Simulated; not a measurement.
# Simulated STM of Ag(110)-(2x1)-S added row, part 3 of 3

What would an STM show on Ag(110)-(2x1)-S added row at several biases?

Plane-wave DFT, PBE, built-in PAW (the session's first sound run).

So far, work function, upper face (eV): step 2 (relaxing the slab) 5.79.

### Step 3. Images and spectra (continued)

Level of this step: plane-wave DFT, PBE, built-in PAW; Tersoff-Hamann images.

Band density in the cb plane at fractional x = 0.500, with atoms of Ag and S within 0.2 Å of it.

Values in units of 1e-3 Å⁻³, 8 rows by 16 columns, each cell a mean:
```
0.1 0.3 0.6 1.1 0.8 0.4 0.3 0.3 2.5 1.3 0.1 0.0 0.0 0.0 0.0 0.0
0.1 0.2 0.5 1.8 0.4 0.5 2.0 0.3 1.1 0.5 0.0 0.0 0.0 0.0 0.0 0.0
0.1 0.2 0.4 1.2 0.4 0.7 1.6 0.5 0.1 0.1 0.0 0.0 0.0 0.0 0.0 0.0
0.0 0.2 0.6 0.9 0.4 0.5 0.8 0.6 0.1 0.0 0.0 0.0 0.0 0.0 0.0 0.0
0.0 0.2 0.6 0.9 0.4 0.5 0.7 0.6 0.1 0.0 0.0 0.0 0.0 0.0 0.0 0.0
0.1 0.2 0.4 1.6 0.4 0.7 2.2 0.4 0.2 0.1 0.0 0.0 0.0 0.0 0.0 0.0
0.1 0.2 0.5 1.5 0.5 0.4 1.3 0.3 1.7 0.8 0.0 0.0 0.0 0.0 0.0 0.0
0.1 0.3 0.7 1.1 0.9 0.4 0.3 0.3 1.8 1.2 0.1 0.0 0.0 0.0 0.0 0.0
```
Columns run along c (16.0 Å, from fractional 0.29 to 0.96 of the cell), rows up along b (5.8 Å). Atoms in or near the plane, at fractional coordinates: Ag at (0.42, 0.25), Ag at (0.42, 0.75), Ag at (0.55, 0.25), Ag at (0.55, 0.75), S at (0.64, 0.00).

Band density in the cb plane at fractional x = 0.500, with atoms of Ag and S within 0.2 Å of it.

Ten steps, logarithmic in the rise over the least value, from '0' (0.000 Å⁻³) to '9' (0.063 Å⁻³), each cell a mean:
```
22344554444444332212589999864200000000000000
12344444444444322342478999753100000000000000
12334445776344446885257777542100000000000000
12234444787444557985334554321000000000000000
11233444666445567865322332210000000000000000
01123344444444555444321111000000000000000000
01122333333333444444321000000000000000000000
01122333333333344444310000000000000000000000
01123334434434454344321000000000000000000000
01223444555444567655322221100000000000000000
11233444677445568975333443211000000000000000
12234444787344457985245666432100000000000000
12344444555344434564368898643100000000000000
22344554444444322221479999863200000000000000
23344555444444432212589779864200000000000000
```
Columns run along c (16.0 Å, from fractional 0.29 to 0.96 of the cell), rows up along b (5.8 Å). Atoms in or near the plane, at fractional coordinates: Ag at (0.42, 0.25), Ag at (0.42, 0.75), Ag at (0.55, 0.25), Ag at (0.55, 0.75), S at (0.64, 0.00).

Band density in the cb plane at fractional x = 0.500, with atoms of Ag and S within 0.2 Å of it.

Values in Å⁻³, 8 rows by 16 columns, each cell a mean:
```
0.00 0.01 0.01 0.02 0.01 0.01 0.01 0.04 0.25 0.15 0.01 0.00 0.00 0.00 0.00 0.00
0.00 0.01 0.02 0.06 0.01 0.02 0.10 0.02 0.11 0.06 0.00 0.00 0.00 0.00 0.00 0.00
0.00 0.01 0.01 0.04 0.01 0.03 0.07 0.01 0.01 0.01 0.00 0.00 0.00 0.00 0.00 0.00
0.00 0.01 0.01 0.01 0.01 0.02 0.01 0.01 0.00 0.00 0.00 0.00 0.00 0.00 0.00 0.00
0.00 0.01 0.01 0.01 0.01 0.02 0.02 0.01 0.00 0.00 0.00 0.00 0.00 0.00 0.00 0.00
0.00 0.01 0.01 0.06 0.01 0.04 0.10 0.02 0.02 0.01 0.00 0.00 0.00 0.00 0.00 0.00
0.00 0.01 0.02 0.04 0.01 0.02 0.07 0.03 0.18 0.09 0.01 0.00 0.00 0.00 0.00 0.00
0.00 0.01 0.01 0.02 0.01 0.01 0.00 0.04 0.19 0.14 0.01 0.00 0.00 0.00 0.00 0.00
```
Columns run along c (16.0 Å, from fractional 0.29 to 0.96 of the cell), rows up along b (5.8 Å). Atoms in or near the plane, at fractional coordinates: Ag at (0.42, 0.25), Ag at (0.42, 0.75), Ag at (0.55, 0.25), Ag at (0.55, 0.75), S at (0.64, 0.00).

By hand: a state at energy E under a flat barrier decays with κ = 0.512 √(barrier in eV) Å⁻¹. For the window at +0.05 V the mean barrier is 5.84 − (+0.03) = 5.82 eV, so κ = 1.24 Å⁻¹ for states at the zone centre; the fit gives 1.42 Å⁻¹. It is larger, as for states with momentum along the surface, which decay faster.

Over the biases and setpoints the corrugation runs from 0.59 to 1.7 Å.

### Step 4. A changed input

A run with a changed input: it repeats the earlier run that gave the images with kpoints.mp_grid.grid from [14, 10, 1] to [4, 3, 1]; its output block differs too.

Input file input.yaml:

```yaml
crystal:
  lattice:
    - [4.09, 0.0, 0.0]
    - [0.0, 5.7841334701, 0.0]
    - [0.0, 0.0, 23.6841334701]
  atoms:
    - { symbol: Ag, position: [0.0, 0.0, 0.3588900565] }
    - { symbol: Ag, position: [0.0, 0.5, 0.3588900565] }
    - { symbol: Ag, position: [0.5, 0.25, 0.4199449974] }
    - { symbol: Ag, position: [0.5, 0.75, 0.4199449974] }
    - { symbol: Ag, position: [0.0, 0.0, 0.480908146] }
    - { symbol: Ag, position: [0.0, 0.5, 0.4850039248] }
    - { symbol: Ag, position: [0.5, 0.2544677211, 0.5462006189] }
    - { symbol: Ag, position: [0.5, 0.7455322789, 0.5462006189] }
    - { symbol: Ag, position: [0.0, 0.0, 0.6010118648] }
    - { symbol: S, position: [0.5, 0.0, 0.644729153] }
kpoints:
  mp_grid: { grid: [4, 3, 1] }
hamiltonian:
  xc: pbe
scf:
  occupations: { method: fermi_dirac, width: 0.05 }
  convergence: { dr2_threshold: 1.0e-09 }
  n_extra_bands: 22
efield:
  axis: 3
  dipole_correction: true
  ramp_position: 0.97
  ramp_width: 0.06
output:
  band_densities: [{ e_range: [-0.4, 0] }, { e_range: [0, 0.4] }]
  write_potential: true
  write_density: true
  volumetric_format: npy
```

Command:

```console
$ dft run input.yaml --threads 4 --pin off --max-ram 6144MiB --backend cpu --events-out ev --progress --plain --runs-dir out
```

Numbers of over 12 decimals in the logs are rounded to 6 here.

What it wrote:

```text
[...]
Crystal: 10 atoms, lattice volume = 560.298 Å³
Basis set: ecut = 420 eV, 10945 PW (Γ)
Bands: 111, of which v1, the nominal top of the filled ones, is band 89 counted from 1 (88 counted from 0)
Symmetry: 4 space group operations
[...]
k-points: 6 of 12
[...]
SCF iter   1: F=—  HF=-69214.594695 eV  |F-HF|=—  |Δ(HF+E_count)|=         —  Δρ=2.46e-3  dr2=1.51e-1  ethr=1.77e-3  p=-0.223 e·Å  D=-7.20e-2 V/Å  ΔV_dip=1.71 eV  dr2_dipole=1.69e-2  V_vac-E_F(+/−)=5.70/3.99 eV  ⟨swp⟩=7.5  Hψ=2817  notcnv=0  defer=36
[...]
SCF iter  12: F=-69214.595390 eV  HF=-69214.595390 eV  |F-HF|=6.69e-10  |Δ(HF+E_count)|=   2.81e-9  Δρ=1.60e-7  dr2=1.71e-10  ethr=1.00e-12  p=-0.215 e·Å  D=-6.93e-2 V/Å  ΔV_dip=1.64 eV  dr2_dipole=3.21e-14  V_vac-E_F(+/−)=5.74/4.10 eV  ⟨swp⟩=17.0  Hψ=2881  notcnv=0
SCF 1 converged in 12 iterations: F = -69214.595390 eV  dr2 = 1.71e-10
[...]
SCF converged after 12 iterations
Free energy (F): -69214.595390 eV
[...]
Internal energy: -69214.556806 eV  (E = F + TS)
E sigma→0 (E₀):  -69214.576098 eV
Entropy (-TS):   -0.038584 eV (-3.858 meV/atom)
Fermi energy:    1.552066 eV
Dipole field:    D = -0.069312 V/Å  (p = -0.214618 e·Å, saw-weighted, corrected)
Work function:   Φ+ = 5.7442 eV   Φ− = 4.1026 eV
[...]
--- Band table (eV; the first three rows and the last of 6) ---
  k-point 0: bands = [... 85 lower, 0.2732, 1.3291, 1.4568, 1.5241, 2.0847, 2.9403, 3.1171, 4.3124, ... 18 higher]
  k-point 1: bands = [... 85 lower, -0.6842, 0.2603, 1.1451, 1.4742, 2.5143, 3.4986, 4.7682, 5.3327, ... 18 higher]
  k-point 2: bands = [... 85 lower, 0.2886, 0.5642, 1.7699, 1.9158, 1.9812, 2.4066, 3.6413, 3.7980, ... 18 higher]
  k-point 5: bands = [... 85 lower, -0.0580, 0.8554, 0.9291, 1.2127, 1.3845, 1.9837, 2.8435, 3.5759, ... 18 higher]
--- Band densities, each state counted as filled ---
  window                                       electrons  max residual (eV)  cut levels
  e_range: [-0.4, 0]                            1.500000             2.3e-6           0
  e_range: [0, 0.4]                             1.333333             8.5e-6           0
```

It took 12 s on 4 threads of Arm Neoverse V2, shared host; peak memory 1.5 GiB.

```
                      quantity  this run  earlier run  difference
work function, upper face (eV)     5.744        5.843      -0.099
work function, lower face (eV)     4.103        4.157      -0.054
 dipole along the normal (e·Å)   -0.2146      -0.2205      0.0058
decay constant at -0.4 V (Å⁻¹)     1.533        1.380        0.15
decay constant at +0.4 V (Å⁻¹)     1.350        1.389      -0.038
```

What moves beyond 0.01 in its unit (for the dipole 0.5 % and 5e-5 e·Å): decay constant at -0.4 V (+0.153 Å⁻¹), work function, upper face (-0.0988 eV), work function, lower face (-0.0541 eV), dipole along the normal (+0.00585 e·Å) and decay constant at +0.4 V (-0.0384 Å⁻¹).

The change shows in the results, which are not taken further.

### Step 5. The same run with other settings

Another changed input: it repeats the earlier run that gave the images with efield.dipole_correction from true to false and efield.amplitude to -0.3; its output block differs too.

input.yaml, as its differences from that of step 4:

```diff
@@ -17,3 +17,3 @@
 kpoints:
-  mp_grid: { grid: [4, 3, 1] }
+  mp_grid: { grid: [14, 10, 1] }
 hamiltonian:
@@ -26,5 +26,6 @@
   axis: 3
-  dipole_correction: true
+  dipole_correction: false
   ramp_position: 0.97
   ramp_width: 0.06
+  amplitude: -0.3
 output:
```

What it wrote:

```text
[...]
Crystal: 10 atoms, lattice volume = 560.298 Å³
Basis set: ecut = 420 eV, 10945 PW (Γ)
Bands: 111, of which v1, the nominal top of the filled ones, is band 89 counted from 1 (88 counted from 0)
Symmetry: 4 space group operations
[...]
k-points: 48 of 140
[...]
SCF iter   1: F=—  HF=-69216.181091 eV  |F-HF|=—  |Δ(HF+E_count)|=         —  Δρ=1.06e-2  dr2=1.53e1  ethr=1.77e-3  p=-0.223 e·Å  V_vac-E_F(+/−)=1.84/7.77 eV  ⟨swp⟩=7.9  Hψ=23087  notcnv=0  defer=423
[...]
SCF iter  13: F=-69214.940812 eV  HF=-69214.940812 eV  |F-HF|=1.60e-10  |Δ(HF+E_count)|=  7.57e-10  Δρ=3.08e-7  dr2=8.77e-10  ethr=1.00e-12  p=-0.886 e·Å  V_vac-E_F(+/−)=2.40/7.66 eV  ⟨swp⟩=18.9  Hψ=30547  notcnv=0
SCF 1 converged in 13 iterations: F = -69214.940812 eV  dr2 = 8.77e-10
[...]
SCF converged after 13 iterations
Free energy (F): -69214.940812 eV
[...]
Internal energy: -69214.913981 eV  (E = F + TS)
E sigma→0 (E₀):  -69214.927396 eV
Entropy (-TS):   -0.026831 eV (-2.683 meV/atom)
Fermi energy:    1.612685 eV
Dipole field:    D = -0.286227 V/Å  (p = -0.886275 e·Å, saw-weighted)
Work function:   not extracted (applied field tilts the vacuum); planar V_es + V_field profile in the machine report
[...]
--- Band table (eV; the first three rows and the last of 48) ---
  k-point 0: bands = [... 85 lower, 0.4173, 1.4292, 1.5992, 1.6621, 2.2483, 3.1077, 3.2261, 4.4281, ... 18 higher]
  k-point 1: bands = [... 85 lower, 0.3656, 0.7754, 1.4505, 2.0290, 2.4480, 2.9189, 3.8062, 4.4944, ... 18 higher]
  k-point 2: bands = [... 85 lower, -0.0265, 0.4866, 1.5018, 1.5954, 2.5324, 3.9050, 4.0152, 4.6487, ... 18 higher]
  k-point 47: bands = [... 85 lower, 0.3032, 0.3274, 0.8823, 1.0223, 2.0840, 2.1964, 2.6005, 3.2026, ... 18 higher]
--- Band densities, each state counted as filled ---
  window                                       electrons  max residual (eV)  cut levels
  e_range: [-0.4, 0]                            1.400000             5.1e-6           0
  e_range: [0, 0.4]                             1.042857             1.1e-5           0
```

Elapsed: 1.8 min, on 4 threads; peak memory 3.4 GiB; 7.2 min of CPU time.

```
                      quantity  this run  earlier run  difference
 dipole along the normal (e·Å)   -0.8863      -0.2205       -0.67
decay constant at -0.4 V (Å⁻¹)     1.109        1.380       -0.27
decay constant at +0.4 V (Å⁻¹)     1.121        1.389       -0.27
```

The applied field differs between the two, so the dipoles differ in any case.

With the dipole correction off, the periodic images add a field of their own to the typed one.

Besides the dipole, what moves beyond 0.01 in its unit (for the dipole 0.5 % and 5e-5 e·Å): decay constant at -0.4 V (-0.271 Å⁻¹) and decay constant at +0.4 V (-0.268 Å⁻¹).

These numbers are not those of the isolated slab.

### Step 6. Outcome

- work function: 5.84 eV
- filled states, sample bias -0.05 V, setpoint the mean density at 4.5 Å: corrugation 0.59 Å, highest over S
- filled states, sample bias -0.4 V, setpoint the mean density at 4.5 Å: corrugation 1.0 Å, highest over S
- filled states, sample bias -1.2 V, setpoint the mean density at 3 Å: corrugation 1.7 Å, highest over S
- filled states, sample bias -1.2 V, setpoint the mean density at 4.5 Å: corrugation 0.94 Å, highest over S
- empty states, sample bias +0.05 V, setpoint the mean density at 4.5 Å: corrugation 0.93 Å, highest over S
- empty states, sample bias +0.4 V, setpoint the mean density at 4.5 Å: corrugation 0.80 Å, highest over S
- empty states, sample bias +1.2 V, setpoint the mean density at 4.5 Å: corrugation 0.97 Å, highest over S

In words: The bright spots lie over S in the filled states and over S in the empty states, with corrugations from 0.59 to 1.7 Å. Between 3 and 5 Å the density falls as exp(−2κz) with κ from 1.23 to 1.45 Å⁻¹, so the current drops by a factor of 12 to 18 per ångström. Windows of 0.1 eV or less hold few states of the mesh, so their images are sensitive to sampling. The Tersoff-Hamann model takes an s-wave tip and leaves out forces between tip and sample. The in-plane cell was held at the value typed in, not relaxed. Spin-orbit coupling is left out, which matters for the bands of elements this heavy.

[Logs are printed without paths, hosts, clocks, repeated set-up lines and the standing remarks that a program may print on its own settings, such as how far it seeks lower states.]

[Hosts, paths, dates, database ids (printed as entryN), source tags and the programs' standing remarks are cut or masked in the printed files.]
